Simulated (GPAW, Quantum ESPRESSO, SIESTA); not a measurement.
## bcc Ta: pressure against volume, fitted and tested on a withheld row

System: bcc Ta, 1 Ta in the cell, space group Im-3m.

Method: Kohn-Sham DFT, PBE, GBRV 1.5 ultrasoft pseudopotentials, plane waves (Quantum ESPRESSO 7.5). Settings shared by all rows: setting pp gbrv-pbe-1.5, setting xc PBE, setting ecut 45, setting ecutrho 270, setting stress on, setting alpha 0.3, setting mix plain, setting width 0.1, setting sym 1, setting ε 1.00e-8, setting k (13, 13, 13), 13×13×13 k-mesh.

Each row is one run; the cell is scaled evenly and the fractional positions agree within 0.0002.

Results; the value marked ? is withheld (times on 2 MPI ranks of Arm Neoverse N1, shared host):

```csv
volume (Å³/atom),pressure (GPa),time
16.833,18.07,8.2 s
17.199,12.70,7.3 s
17.565,?,8 s
17.931,3.29,8 s
18.297,-0.87,9.6 s
18.663,-4.59,8.1 s
19.029,-8.00,8.2 s
19.395,-11.10,8.2 s
19.761,-13.91,8.4 s
```

**Question.** What pressure should the row at volume = 17.565 Å³/atom hold? Fit a suitable law to the other rows.

**Law.** The bulk modulus is B = −dP/d ln V, and it changes with volume, so the pressure is fitted as a parabola in u = ln(V/18.297). In symbols, P = c0 + c1 u + c2 u², with pressure in GPa.

**Fit.** Least squares on 8 rows gives c0 = -0.84064, c1 = -196.959 and c2 = 355.834.

```csv
volume (Å³/atom),u,computed,fit,computed − fit
16.833,-0.083396,18.07,18.060,0.010
17.199,-0.061886,12.70,12.711,-0.011
17.931,-0.020206,3.29,3.284,0.006
18.297,0,-0.87,-0.841,-0.029
18.663,0.019806,-4.59,-4.602,0.012
19.029,0.039227,-8.00,-8.019,0.019
19.395,0.058278,-11.10,-11.111,0.011
19.761,0.076973,-13.91,-13.893,-0.017
```

At V = 18.297, where u = 0, the slope gives B = −dP/d ln V = 197 GPa. The fit crosses zero pressure at u = -0.00424, V = 18.22 Å³/atom.

The printed pressures lie about 0.95 GPa under −dE/dV of the same runs, a sign of an unconverged basis, so the zero of this fit need not be the minimum of the energy.

**Prediction.** At volume = 17.565 Å³/atom, u = -0.040829, so the law predicts 7.794 GPa. The computed value is 7.80 GPa, within one unit of its last digit of the prediction. The row lies between fitted rows, so this is an interpolation. The miss is of the size of the rounding of the printed values.

[Logs are printed without paths, hosts, clocks, repeated set-up lines and the standing remarks that a program may print on its own settings, such as how far it seeks lower states.]

[Hosts, paths, dates, database ids (printed as entryN), source tags and the programs' standing remarks are cut or masked in the printed files.]
